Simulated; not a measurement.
# B on Cu(100): change of the work function, part 3 of 5

Wanted: Δφ(θ) for B/Cu(100), starting from the top site.

Plane-wave DFT, PBE-D3(BJ), built-in PAW (the session's first sound run).

So far, work function, upper face (eV): step 2 (the clean slab) 4.56; step 3 (17 atoms, coverage 0.25 ML, cell 2x2) 5.09.

## Step 4: The covered slab, k-mesh 6×6×1, coverage 0.5 ML

System of this step: Cu8B (B/Cu(100)). The cell holds 18 atoms: 16 Cu and 2 B. Cell: a = 5.105 Å, b = 5.105 Å, c = 25.486 Å, α = 90.0°, β = 90.0°, γ = 90.0°. Vacuum lies along c.

Another coverage, to see how the dipoles act on each other as their distance changes.

Contents of input.yaml:

```yaml
crystal:
  lattice:
    - [5.1053109602, 0.0, 0.0]
    - [0.0, 5.1053109602, 0.0]
    - [0.0, 0.0, 25.4862627241]
  atoms:
    - { symbol: Cu, position: [0.25, 0.25, 0.3531314143] }
    - { symbol: Cu, position: [0.0, 0.0, 0.4239538813] }
    - { symbol: Cu, position: [0.25, 0.25, 0.4938457044] }
    - { symbol: Cu, position: [0.0, 0.0, 0.5621170463] }
    - { symbol: Cu, position: [0.25, 0.75, 0.3531314143] }
    - { symbol: Cu, position: [0.0, 0.5, 0.4239538813] }
    - { symbol: Cu, position: [0.25, 0.75, 0.4938457044] }
    - { symbol: Cu, position: [0.0, 0.5, 0.5621170463] }
    - { symbol: Cu, position: [0.75, 0.25, 0.3531314143] }
    - { symbol: Cu, position: [0.5, 0.0, 0.4239538813] }
    - { symbol: Cu, position: [0.75, 0.25, 0.4938457044] }
    - { symbol: Cu, position: [0.5, 0.0, 0.5621170463] }
    - { symbol: Cu, position: [0.75, 0.75, 0.3531314143] }
    - { symbol: Cu, position: [0.5, 0.5, 0.4239538813] }
    - { symbol: Cu, position: [0.75, 0.75, 0.4938457044] }
    - { symbol: Cu, position: [0.5, 0.5, 0.5621170463] }
    - { symbol: B, position: [0.0, 0.0, 0.6468685857] }
    - { symbol: B, position: [0.5, 0.5, 0.6468685857] }
kpoints:
  mp_grid: { grid: [6, 6, 1] }
hamiltonian:
  xc: pbe
  dispersion: d3bj
scf:
  occupations: { method: fermi_dirac, width: 0.1 }
  convergence: { dr2_threshold: 1.0e-08 }
efield:
  axis: 3
  dipole_correction: true
  ramp_position: 0.97
  ramp_width: 0.06
relax:
  f_tol: 0.02
  max_steps: 60
  constraints: [{ sites: [0, 1, 4, 5, 8, 9, 12, 13] }]
output:
  bader: true
  dos: { projected: true, e_range: [-8, 4] }
  write_potential: true
  write_density: true
  volumetric_format: npy
```

Launch:

```sh
> dft run input.yaml --threads 4 --pin off --max-ram 12288MiB --backend cpu --events-out ev --progress --plain --runs-dir out
```

Numbers of over 12 decimals in the logs are rounded to 6 here.

Log:

```text
[...]
Crystal: 18 atoms, lattice volume = 664.279 Å³
Basis set: ecut = 420 eV, 12965 PW (Γ), exchange–correlation on 72×72×360 points (8 copies of the dense FFT grid, shifted against one another)
Bands: 186, of which v1, the nominal top of the filled ones, is band 155 counted from 1 (154 counted from 0)
Symmetry: 16 space group operations
[...]
k-points: 10 of 36
[...]
SCF iter   1: F=—  HF=-106309.561019 eV  |F-HF|=—  |Δ(HF+E_count)|=         —  Δρ=6.49e-3  dr2=3.24e0  ethr=1.77e-3  p=-0.231 e·Å  D=-6.28e-2 V/Å  ΔV_dip=1.60 eV  dr2_dipole=1.49e0  V_vac-E_F(+/−)=5.99/4.38 eV  ⟨swp⟩=8.8  Hψ=8427  notcnv=0  defer=69
[...]
SCF iter  14: F=-106309.439524 eV  HF=-106309.439524 eV  |F-HF|=2.86e-8  |Δ(HF+E_count)|=   2.26e-9  Δρ=7.33e-7  dr2=4.99e-9  ethr=3.23e-12  p=-0.100 e·Å  D=-2.72e-2 V/Å  ΔV_dip=0.69 eV  dr2_dipole=5.07e-10  V_vac-E_F(+/−)=5.28/4.59 eV  ⟨swp⟩=19.4  Hψ=15241  notcnv=0
SCF 1 converged in 14 iterations: F = -106309.439524 eV  dr2 = 4.99e-9
[...]
relax step   1: F+E_penalty+E_count = -106309.43952446 eV  Δ(F+E_penalty+E_count) = +0.000e0 eV  max|allowed force component| = 1.782e0 eV/Å  Δτ_max = 0.0000 Å  (14 SCF iters, accepted)
[...]
SCF iter  14: F=-106310.011251 eV  HF=-106310.011251 eV  |F-HF|=1.49e-8  |Δ(HF+E_count)|=   3.81e-9  Δρ=3.67e-7  dr2=7.43e-10  ethr=3.23e-12  p=-0.110 e·Å  D=-2.98e-2 V/Å  ΔV_dip=0.76 eV  dr2_dipole=3.27e-11  V_vac-E_F(+/−)=5.34/4.58 eV  ⟨swp⟩=9.1  Hψ=11458  notcnv=0
SCF 2 converged in 14 iterations: F = -106310.011251 eV  dr2 = 7.43e-10
[...]
relax step   2: F+E_penalty+E_count = -106310.01125104 eV  Δ(F+E_penalty+E_count) = -5.717e-1 eV  max|allowed force component| = 1.244e0 eV/Å  Δτ_max = 0.1869 Å  (14 SCF iters, accepted)
[...]
SCF iter  14: F=-106310.207715 eV  HF=-106310.207715 eV  |F-HF|=1.15e-8  |Δ(HF+E_count)|=   5.22e-9  Δρ=1.09e-6  dr2=5.17e-9  ethr=3.23e-12  p=-0.108 e·Å  D=-2.93e-2 V/Å  ΔV_dip=0.75 eV  dr2_dipole=7.40e-12  V_vac-E_F(+/−)=5.30/4.55 eV  ⟨swp⟩=8.0  Hψ=12879  notcnv=0
SCF 3 converged in 14 iterations: F = -106310.207715 eV  dr2 = 5.17e-9
relax step   3: F+E_penalty+E_count = -106310.20771543 eV  Δ(F+E_penalty+E_count) = -1.965e-1 eV  max|allowed force component| = 1.106e0 eV/Å  Δτ_max = 0.1998 Å  (14 SCF iters, accepted)
[...]
relax step   4: F+E_penalty+E_count = -106310.28442202 eV  Δ(F+E_penalty+E_count) = -7.671e-2 eV  max|allowed force component| = 2.066e-1 eV/Å  Δτ_max = 0.1322 Å  (14 SCF iters, accepted)
[...]
relax step   5: F+E_penalty+E_count = -106310.29144758 eV  Δ(F+E_penalty+E_count) = -7.026e-3 eV  max|allowed force component| = 2.319e-1 eV/Å  Δτ_max = 0.0451 Å  (12 SCF iters, accepted)
SCF iter   1: F=—  HF=-106310.300885 eV  |F-HF|=—  |Δ(HF+E_count)|=         —  Δρ=1.37e-3  dr2=8.05e-3  ethr=1.91e-5  p=-0.116 e·Å  D=-3.16e-2 V/Å  ΔV_dip=0.80 eV  dr2_dipole=9.60e-7  V_vac-E_F(+/−)=5.33/4.53 eV  ⟨swp⟩=3.0  Hψ=4441  notcnv=0  defer=161
[...]
SCF iter  11: F=-106310.298189 eV  HF=-106310.298189 eV  |F-HF|=3.09e-9  |Δ(HF+E_count)|=   4.36e-8  Δρ=1.20e-6  dr2=8.57e-9  ethr=3.23e-12  p=-0.116 e·Å  D=-3.15e-2 V/Å  ΔV_dip=0.80 eV  dr2_dipole=2.66e-10  V_vac-E_F(+/−)=5.33/4.53 eV  ⟨swp⟩=13.7  Hψ=12699  notcnv=0
SCF 6 converged in 11 iterations: F = -106310.298189 eV  dr2 = 8.57e-9
relax step   6: F+E_penalty+E_count = -106310.29818887 eV  Δ(F+E_penalty+E_count) = -6.741e-3 eV  max|allowed force component| = 3.368e-3 eV/Å  Δτ_max = 0.0218 Å  (11 SCF iters, accepted)
[...]
SCF converged after 11 iterations
Free energy (F): -106310.298189 eV
[...]
Internal energy: -106310.068504 eV  (E = F + TS)
E sigma→0 (E₀):  -106310.183346 eV
Entropy (-TS):   -0.229685 eV (-12.760 meV/atom)
Fermi energy:    1.640716 eV
Dipole field:    D = -0.031499 V/Å  (p = -0.115634 e·Å, saw-weighted, corrected)
Work function:   Φ+ = 5.3343 eV   Φ− = 4.5315 eV
[...]
--- Forces (eV/Å), atoms counted from 1 ---
  atom   1  Cu    -0.00000000    -0.00000000     0.25191727
  atom   2  Cu     0.00000000     0.00000000    -0.20363262
  atom   3  Cu     0.00000000     0.00000000    -0.00098394
  atom   4  Cu     0.00000000    -0.00000000     0.00336770
  atom   5  Cu    -0.00000000     0.00000000     0.25191727
  atom   6  Cu     0.00000000    -0.00000000    -0.30268981
  atom   7  Cu     0.00000000    -0.00000000    -0.00098394
  atom   8  Cu    -0.00000000     0.00000000    -0.00077219
  atom   9  Cu    -0.00000000     0.00000000     0.25191727
  atom  10  Cu     0.00000000     0.00000000    -0.30268981
  atom  11  Cu     0.00000000    -0.00000000    -0.00098394
  atom  12  Cu    -0.00000000    -0.00000000    -0.00077219
  atom  13  Cu    -0.00000000    -0.00000000     0.25191727
  atom  14  Cu     0.00000000    -0.00000000    -0.20363262
  atom  15  Cu     0.00000000     0.00000000    -0.00098394
  atom  16  Cu     0.00000000    -0.00000000     0.00336770
  atom  17  B     -0.00000000     0.00000000     0.00188531
  atom  18  B     -0.00000000    -0.00000000     0.00188531
  max |Σ_I F_I| component: 5.01e-5 eV/Å
--- Band table (eV; the first three rows and the last of 10) ---
  k-point 0: bands = [... 151 lower, 0.8398, 1.2128, 1.3463, 1.3463, 1.5225, 1.6075, 1.6114, 2.7912, ... 27 higher]
  k-point 1: bands = [... 151 lower, 0.8614, 1.1724, 1.4671, 1.5191, 1.7028, 1.8765, 2.5299, 2.7977, ... 27 higher]
  k-point 2: bands = [... 151 lower, 1.1441, 1.2897, 1.7075, 2.0195, 2.0917, 2.3008, 2.3157, 2.3536, ... 27 higher]
  k-point 9: bands = [... 151 lower, 0.2837, 0.6446, 0.6446, 1.3088, 1.3088, 1.6464, 1.6464, 2.9090, ... 27 higher]
--- Relaxed structure (6 steps of the walk, 6 accepted, 0 SCFs on fresh bases) ---
  F+E_penalty+E_count = -106310.29818887 eV   max|allowed force component| = 3.368e-3 eV/Å
  atoms:
    - { symbol: Cu, position: [0.25, 0.25, 0.353131] }
    - { symbol: Cu, position: [0.0, 0.0, 0.423954] }
    - { symbol: Cu, position: [0.25, 0.25, 0.493514] }
    - { symbol: Cu, position: [0, 0, 0.558810] }
    - { symbol: Cu, position: [0.25, 0.750000, 0.353131] }
    - { symbol: Cu, position: [0.0, 0.5, 0.423954] }
    - { symbol: Cu, position: [0.25, 0.750000, 0.493514] }
    - { symbol: Cu, position: [0, 0.5, 0.570223] }
    - { symbol: Cu, position: [0.750000, 0.25, 0.353131] }
    - { symbol: Cu, position: [0.5, 0.0, 0.423954] }
    - { symbol: Cu, position: [0.750000, 0.25, 0.493514] }
    - { symbol: Cu, position: [0.5, 0, 0.570223] }
    - { symbol: Cu, position: [0.750000, 0.750000, 0.353131] }
    - { symbol: Cu, position: [0.5, 0.5, 0.423954] }
    - { symbol: Cu, position: [0.750000, 0.750000, 0.493514] }
    - { symbol: Cu, position: [0.5, 0.5, 0.558810] }
    - { symbol: B, position: [0, 0, 0.631167] }
    - { symbol: B, position: [0.5, 0.5, 0.631167] }
--- Bader charges: 18 sites ---
  site symbol  charge [e]  shift [e]
     0     Cu     -0.0227     0.0002
     1     Cu      0.0244     0.0001
     2     Cu     -0.0026     0.0001
     3     Cu     -0.2016     0.0026
     4     Cu     -0.0227     0.0002
     5     Cu      0.0164     0.0002
     6     Cu     -0.0026     0.0001
     7     Cu      0.1539     0.0003
     8     Cu     -0.0227     0.0002
     9     Cu      0.0164     0.0002
    10     Cu     -0.0026     0.0001
    11     Cu      0.1539     0.0003
    12     Cu     -0.0227     0.0002
    13     Cu      0.0244     0.0001
    14     Cu     -0.0026     0.0001
    15     Cu     -0.2016     0.0026
    16      B      0.0576     0.0031
    17      B      0.0576     0.0031
  estimated error of the sums over rays = 5.6e-4 e
```

Elapsed: 5.9 min, on 4 threads of Arm Neoverse V2, shared host; peak memory 3.1 GiB; 23 min of CPU time.

Relaxation path:

```tsv
step	energy less that of the first step (eV)	largest force component (eV/Å)
1	0.0000	1.7821
2	-0.5717	1.2437
3	-0.7682	1.1055
4	-0.8449	0.2066
5	-0.8519	0.2319
6	-0.8587	0.0034
```

The run keeps the 16 symmetry operations that it works with, so distortions that break them were not tested.

The atoms that moved most (Å):

```tsv
atom	dx	dy	dz	length
B18	0.000	0.000	-0.400	0.400
B17	0.000	0.000	-0.400	0.400
Cu8	0.000	0.000	0.207	0.207
Cu12	0.000	0.000	0.207	0.207
Cu16	0.000	0.000	-0.084	0.084
Cu4	0.000	0.000	-0.084	0.084
Cu11	0.000	0.000	-0.008	0.008
Cu15	0.000	0.000	-0.008	0.008
```

Final coordinates:

```cif
data_structure
_symmetry_space_group_name_H-M 'P 1'
_symmetry_Int_Tables_number 1
_cell_length_a 5.1053
_cell_length_b 5.1053
_cell_length_c 25.4863
_cell_angle_alpha 90.000
_cell_angle_beta 90.000
_cell_angle_gamma 90.000
_cell_volume 664.28
loop_
_atom_site_label
_atom_site_type_symbol
_atom_site_fract_x
_atom_site_fract_y
_atom_site_fract_z
_atom_site_occupancy
Cu1 Cu 0.25000 0.25000 0.35313 1
Cu2 Cu 0.00000 0.00000 0.42395 1
Cu3 Cu 0.25000 0.25000 0.49351 1
Cu4 Cu 0.00000 0.00000 0.55881 1
Cu5 Cu 0.25000 0.75000 0.35313 1
Cu6 Cu 0.00000 0.50000 0.42395 1
Cu7 Cu 0.25000 0.75000 0.49351 1
Cu8 Cu 0.00000 0.50000 0.57022 1
Cu9 Cu 0.75000 0.25000 0.35313 1
Cu10 Cu 0.50000 0.00000 0.42395 1
Cu11 Cu 0.75000 0.25000 0.49351 1
Cu12 Cu 0.50000 0.00000 0.57022 1
Cu13 Cu 0.75000 0.75000 0.35313 1
Cu14 Cu 0.50000 0.50000 0.42395 1
Cu15 Cu 0.75000 0.75000 0.49351 1
Cu16 Cu 0.50000 0.50000 0.55881 1
B17 B 0.00000 0.00000 0.63117 1
B18 B 0.50000 0.50000 0.63117 1
```

This step gave:

* energy at zero smearing: -106310.1833 eV
* work function, upper face: 5.334 eV
* work function, lower face: 4.532 eV
* dipole along the normal: -0.1156 e·Å
* step between the vacuum levels: 0.8028 eV

The density of states has structure finer than the step of the table below, so its rows give means over 0.25 eV, whole bins alone (the curve runs from -8 to 1.98 eV). Peaks (eV: height): -2.890: 137, -2.800: 152, -2.380: 84.6, -2.320: 77.8, -2.200: 75.4, -1.920: 88.2, -1.770: 90.5.

The density of states by energy, zero at the Fermi level; means over each step:

```tsv
energy (eV)	density of states (states/eV a cell)
-7.75	2.87
-7.50	3.96
-7.25	3.06
-7.00	2.67
-6.75	4.39
-6.50	3.51
-6.25	4.88
-6.00	1.49
-5.75	4.74
-5.50	6.20
-5.25	6.45
-5.00	13.8
-4.75	16.9
-4.50	21.4
-4.25	41.3
-4.00	32.7
-3.75	38.4
-3.50	23.5
-3.25	39.7
-3.00	53.6
-2.75	60.4
-2.50	41.4
-2.25	62.0
-2.00	67.7
-1.75	75.7
-1.50	42.9
-1.25	11.4
-1.00	7.64
-0.75	7.42
-0.50	4.63
-0.25	8.81
0.00	6.97
0.25	8.16
0.50	4.49
0.75	6.86
1.00	6.90
1.25	9.28
1.50	6.86
1.75	5.56
```

Projected DOS per atom over height of the atomic layer and energy from the Fermi level. Layers: Cu4 Cu4 Cu4 Cu4 B2 from below.

Ten even steps from '_' (0.05 states/eV) to '@' (5.70 states/eV), each cell a mean:
```
________..
________::
________::
________..
________..
________..
________..
**--::..__
@@****##__
%%====++__
++**##++..
--==++::__
::==::--__
..==--++__
__..::--__
__......__
__________
__________
__________
________..
__________
__________
```
Columns: height of the atomic layer (Å) from 9 to 16.1; rows upwards: energy from the Fermi level (eV) from -7.96 to 1.95.

The relaxation took 6 steps and lowered the energy by 0.86 eV; the largest force on the free atoms ends at 0.0034 eV/Å.

The covered face has 5.33 eV, +0.78 eV against the clean one; the bare back face has moved by -0.05 eV, a measure of how thin the slab is.

## Step 5: The covered slab, k-mesh 12×12×1, coverage 1 ML

System of this step: Cu4B (B/Cu(100)). The cell holds 5 atoms: 4 Cu and 1 B. Its edges and angles: a = 2.553 Å, b = 2.553 Å, c = 25.486 Å, α = 90.0°, β = 90.0°, γ = 90.0°. Vacuum lies along c.

Another coverage, to see how the dipoles act on each other as their distance changes.

input.yaml, the sections that differ from step 4:

```yaml
crystal:
  lattice:
    - [2.5526554801, 0.0, 0.0]
    - [0.0, 2.5526554801, 0.0]
    - [0.0, 0.0, 25.4862627241]
  atoms:
    - { symbol: Cu, position: [0.5, 0.5, 0.3531314143] }
    - { symbol: Cu, position: [0.0, 0.0, 0.4239538813] }
    - { symbol: Cu, position: [0.5, 0.5, 0.4938457044] }
    - { symbol: Cu, position: [0.0, 0.0, 0.5621170463] }
    - { symbol: B, position: [0.0, 0.0, 0.6468685857] }
kpoints:
  mp_grid: { grid: [12, 12, 1] }
relax:
  f_tol: 0.02
  max_steps: 60
  constraints: [{ sites: [0, 1] }]
output:
  bader: true
  write_potential: true
  write_density: true
  volumetric_format: npy
# hamiltonian, scf, efield: as in step 4
```

Log:

```text
[...]
Crystal: 5 atoms, lattice volume = 166.070 Å³
Basis set: ecut = 420 eV, 3257 PW (Γ), exchange–correlation on 36×36×360 points (8 copies of the dense FFT grid, shifted against one another)
Bands: 48, of which v1, the nominal top of the filled ones, is band 40 counted from 1 (39 counted from 0)
Symmetry: 8 space group operations
[...]
- { symbol: Cu, position: [0.5, 0.5, 0.493350] }
    - { symbol: Cu, position: [0, 0.0, 0.564126] }
    - { symbol: B, position: [0, 0.0, 0.641024] }
--- Bader charges: 5 sites ---
  site symbol  charge [e]  shift [e]
     0     Cu     -0.0199     0.0002
     1     Cu      0.0182     0.0001
     2     Cu     -0.0200     0.0000
     3     Cu      0.0090     0.0020
     4      B      0.0127     0.0020
  estimated error of the sums over rays = 3.8e-4 e
[key lines of the parts left out:]
SCF converged after 9 iterations
Free energy (F): -26654.654134 eV
Fermi energy:    1.829048 eV
Dipole field:    D = -0.044330 V/Å  (p = -0.040684 e·Å, saw-weighted, corrected)
Work function:   Φ+ = 5.7206 eV   Φ− = 4.5908 eV
```

The job ended after 44 s (4 threads; peak memory 0.52 GiB; 2.8 min of CPU time).

Relaxation path:

```tsv
step	energy less that of the first step (eV)	largest force component (eV/Å)
1	0.0000	1.0549
2	-0.0635	0.7666
3	-0.0932	0.5028
4	-0.1053	0.1522
5	-0.1074	0.0132
```

The run keeps the 8 symmetry operations that it works with, so distortions that break them were not tested.

The atoms that moved most (Å):

```tsv
atom	dx	dy	dz	length
B5	0.000	0.000	-0.149	0.149
Cu4	0.000	0.000	0.051	0.051
Cu3	0.000	0.000	-0.013	0.013
```

Final coordinates:

```xyz
5
Lattice="2.5527 0.0000 0.0000 0.0000 2.5527 0.0000 0.0000 0.0000 25.4863" Properties=species:S:1:pos:R:3
Cu    1.2763    1.2763    9.0000
Cu    0.0000    0.0000   10.8050
Cu    1.2763    1.2763   12.5737
Cu    0.0000    0.0000   14.3775
B     0.0000    0.0000   16.3373
```

The relaxation took 5 steps and lowered the energy by 0.11 eV; the largest force on the free atoms ends at 0.013 eV/Å.

The covered face has 5.72 eV, +1.16 eV against the clean one; the bare back face has moved by +0.01 eV, a measure of how thin the slab is.

## Step 6: Work function against coverage

This step: plane-wave DFT, PBE-D3(BJ), built-in PAW; work function against coverage.

The runs are now put side by side.

Numbers from this step:

- work function of the clean face: 4.559 eV
- largest change of the work function: 1.161 eV

Table of work function of the covered face by coverage:

```tsv
coverage (adsorbates/nm²)	work function of the covered face (eV)
0.00	4.56
3.84	5.09
7.67	5.33
15.35	5.72
```

The dipole per adsorbate comes from the change of the cell's dipole. Coverage, by row:

```tsv
coverage (1/nm²)	coverage (ML)	work function (eV)	change (eV)	dipole per adsorbate, positive end outwards (debye)	mean height of the added atoms over the highest substrate atom (Å)
3.837	0.25	5.086	0.5273	-0.435	1.567
7.673	0.5	5.334	0.7752	-0.286	1.553
15.35	1	5.721	1.161	-0.2	1.96
```

## Step 7: The 0.25 ML cell at another level of theory, cutoff 420 eV, functional revpbe

This step: plane-wave DFT, revPBE, built-in PAW.

System of this step: Cu16B (B/Cu(100)). The cell holds 17 atoms: 16 Cu and 1 B. Cell: a = 5.105 Å, b = 5.105 Å, c = 25.486 Å, α = 90.0°, β = 90.0°, γ = 90.0°. Vacuum lies along c.

The geometry is kept and the functional is revPBE; other changes against the main runs: no dispersion term, which doesn't act on the electrons.

Contents of input.yaml:

```yaml
crystal:
  lattice:
    - [5.1053109602, 0.0, 0.0]
    - [0.0, 5.1053109602, 0.0]
    - [0.0, 0.0, 25.4862627241]
  atoms:
    - { symbol: Cu, position: [0.25, 0.25, 0.3531314143] }
    - { symbol: Cu, position: [0.0, 0.0, 0.4239538813] }
    - { symbol: Cu, position: [0.2532257555, 0.2532257555, 0.4934751462] }
    - { symbol: Cu, position: [0.0, 0.0, 0.5563535151] }
    - { symbol: Cu, position: [0.25, 0.75, 0.3531314143] }
    - { symbol: Cu, position: [0.0, 0.5, 0.4239538813] }
    - { symbol: Cu, position: [0.2532257555, 0.7467742445, 0.4934751462] }
    - { symbol: Cu, position: [0.0, 0.5, 0.5661480712] }
    - { symbol: Cu, position: [0.75, 0.25, 0.3531314143] }
    - { symbol: Cu, position: [0.5, 0.0, 0.4239538813] }
    - { symbol: Cu, position: [0.7467742445, 0.2532257555, 0.4934751462] }
    - { symbol: Cu, position: [0.5, 0.0, 0.5661480712] }
    - { symbol: Cu, position: [0.75, 0.75, 0.3531314143] }
    - { symbol: Cu, position: [0.5, 0.5, 0.4239538813] }
    - { symbol: Cu, position: [0.7467742445, 0.7467742445, 0.4934751462] }
    - { symbol: Cu, position: [0.5, 0.5, 0.5626088898] }
    - { symbol: B, position: [0.0, 0.0, 0.6276474775] }
kpoints:
  mp_grid: { grid: [6, 6, 1] }
hamiltonian:
  xc: revpbe
scf:
  occupations: { method: fermi_dirac, width: 0.1 }
  convergence: { dr2_threshold: 1.0e-08 }
efield:
  axis: 3
  dipole_correction: true
  ramp_position: 0.97
  ramp_width: 0.06
output:
  write_potential: true
  write_density: true
  volumetric_format: npy
```

Log:

```text
[...]
Crystal: 17 atoms, lattice volume = 664.279 Å³
Basis set: ecut = 420 eV, 12965 PW (Γ)
Bands: 185, of which v1, the nominal top of the filled ones, is band 154 counted from 1 (153 counted from 0)
Symmetry: 8 space group operations
[...]
k-points: 10 of 36
[...]
SCF iter   1: F=—  HF=-106211.033018 eV  |F-HF|=—  |Δ(HF+E_count)|=         —  Δρ=6.77e-3  dr2=6.00e-1  ethr=1.77e-3  p=-0.161 e·Å  D=-4.39e-2 V/Å  ΔV_dip=1.12 eV  dr2_dipole=1.32e-1  V_vac-E_F(+/−)=5.48/4.36 eV  ⟨swp⟩=11.1  Hψ=9440  notcnv=0  defer=84
[...]
SCF iter  14: F=-106211.000047 eV  HF=-106211.000047 eV  |F-HF|=8.95e-9  |Δ(HF+E_count)|=   2.17e-8  Δρ=3.66e-7  dr2=1.08e-9  ethr=3.26e-12  p=-0.095 e·Å  D=-2.58e-2 V/Å  ΔV_dip=0.66 eV  dr2_dipole=4.00e-11  V_vac-E_F(+/−)=4.99/4.33 eV  ⟨swp⟩=15.9  Hψ=7690  notcnv=0
SCF 1 converged in 14 iterations: F = -106211.000047 eV  dr2 = 1.08e-9
[...]
SCF converged after 14 iterations
Free energy (F): -106211.000047 eV
[...]
Internal energy: -106210.793880 eV  (E = F + TS)
E sigma→0 (E₀):  -106210.896964 eV
Entropy (-TS):   -0.206166 eV (-12.127 meV/atom)
Fermi energy:    1.677009 eV
Dipole field:    D = -0.025810 V/Å  (p = -0.094749 e·Å, saw-weighted, corrected)
Work function:   Φ+ = 4.9859 eV   Φ− = 4.3281 eV
[...]
--- Band table (eV; the first three rows and the last of 10) ---
  k-point 0: bands = [... 150 lower, 1.0860, 1.3306, 1.3863, 1.3863, 1.6255, 1.6301, 1.6910, 2.7694, ... 27 higher]
  k-point 1: bands = [... 150 lower, 1.2851, 1.3683, 1.5205, 1.5551, 1.8843, 1.9081, 2.7800, 2.9901, ... 27 higher]
  k-point 2: bands = [... 150 lower, 1.0835, 1.6418, 1.8222, 2.1152, 2.1908, 2.6352, 2.7467, 2.9569, ... 27 higher]
  k-point 9: bands = [... 150 lower, 0.4521, 0.4866, 0.7476, 1.6991, 1.6991, 1.7609, 1.9572, 3.3364, ... 27 higher]
```

The job ended after 70 s (4 threads; peak memory 2.9 GiB; 4.6 min of CPU time).

Reading the cycles: dr2 is the Hartree energy of the density residual (eV), the measure of convergence; HF is the Harris–Foulkes estimate of the energy, which meets the free energy F at convergence.

Numbers from this step:

| Item | Value |
| --- | --- |
| energy at zero smearing | -106210.8970 eV |
| work function, upper face | 4.986 eV |
| work function, lower face | 4.328 eV |
| dipole along the normal | -0.09475 e·Å |
| step between the vacuum levels | 0.6578 eV |

The work function comes to 4.99 eV, -0.10 eV from the first level.

(Continued in part 4 of 5.)

[Logs are printed without paths, hosts, clocks, repeated set-up lines and the standing remarks that a program may print on its own settings, such as how far it seeks lower states.]

[Hosts, paths, dates, database ids (printed as entryN), source tags and the programs' standing remarks are cut or masked in the printed files.]

[Maps of the electrostatic potential energy from the program leave out the sawtooth potential of an applied field or a dipole correction, so their vacuum need not be flat; planar profiles and work functions include it.]

[The density of states shown here was stored with 400 of the rows of the run's finer table, so its peaks can read low, often by over a quarter, or be missed, and its means over a window can be off by a tenth or more.]
